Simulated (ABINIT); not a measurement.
```cif
data_gah3
_symmetry_space_group_name_H-M 'Pm-3m'
_symmetry_Int_Tables_number 221
_cell_length_a 3.5007
_cell_length_b 3.5007
_cell_length_c 3.5007
_cell_angle_alpha 90.000
_cell_angle_beta 90.000
_cell_angle_gamma 90.000
_cell_volume 42.90
loop_
_atom_site_label
_atom_site_type_symbol
_atom_site_symmetry_multiplicity
_atom_site_Wyckoff_symbol
_atom_site_fract_x
_atom_site_fract_y
_atom_site_fract_z
_atom_site_occupancy
Ga1 Ga 1 a 0.00000 0.00000 0.00000 1
H1 H 3 d 0.50000 0.00000 0.00000 1
_calc_subject 'GaH3 (Pm-3m): zone-centre phonons'
_calc_method 'DFT PBE, scalar-relativistic, plane waves, PseudoDojo norm-conserving pseudopotentials'
_calc_program 'ABINIT 10.8.3'
_calc_settings_of_one_run 'cutoff 44 Ha, 8×8×8 k-mesh, ecutsm 3 Ha, nonlocal form spherical harmonics, fermi-dirac occupations, smearing width 0.01 Ha, q point (0, 0, 0), tolvrs 1.00e-10'
_calc_notes 'The structure was built from a prototype and need not be the compound’s stable phase. In a metal the frequencies hang on the k mesh and the smearing, most of all near Kohn anomalies.'
_calc_space_group_after_relaxation 'Pm-3m'
_calc_volume_per_atom '10.7 Å³'
_calc_highest_optical_zone_centre_mode_no_lo_to_term '1560 cm⁻¹'
_calc_lowest_optical_zone_centre_mode '322 cm⁻¹'
_calc_imaginary_optical_modes_at_the_zone_centre_no_q_mesh_in_this_session 'none'
```

Wall times in the study that this comes from, which may hold more runs than are used here (ABINIT, PBE, GaH3, 4 atoms), on shared hosts:

| run | k-mesh | cutoff | hardware | runs | wall time |
| --- | --- | --- | --- | --- | --- |
| single point | 6×6×6 | 44 Ha | 4 MPI ranks of Arm Neoverse V1 | 1 | 14 s |
| relax cell and atoms | 4×4×4 | 35.2 Ha | 4 MPI ranks of Arm Neoverse V1 | 2 | 9.1 to 47 s each |
| relax cell and atoms | 8×8×8 | 44 Ha | 4 MPI ranks of Arm Neoverse V1 | 1 | 67 s |
| single point | 8×8×8 | 44 Ha | 4 MPI ranks of Arm Neoverse V1 | 1 | 21 s |
| zone-centre linear response | 8×8×8 | 44 Ha | 4 MPI ranks of Arm Neoverse V1 | 1 | 1.9 min |
| zone-centre analysis | 8×8×8 | 44 Ha | 1 thread of Arm Neoverse V1 | 1 | 0.52 s |

Each time is that of one step. Some steps read the files of earlier runs, which need not all be listed here.

[Host names and launcher messages were left out of these logs when they were recorded.]

[Logs are printed without paths, hosts, clocks, repeated set-up lines and the standing remarks that a program may print on its own settings, such as how far it seeks lower states.]

[Hosts, paths, dates, database ids (printed as entryN), source tags and the programs' standing remarks are cut or masked in the printed files.]
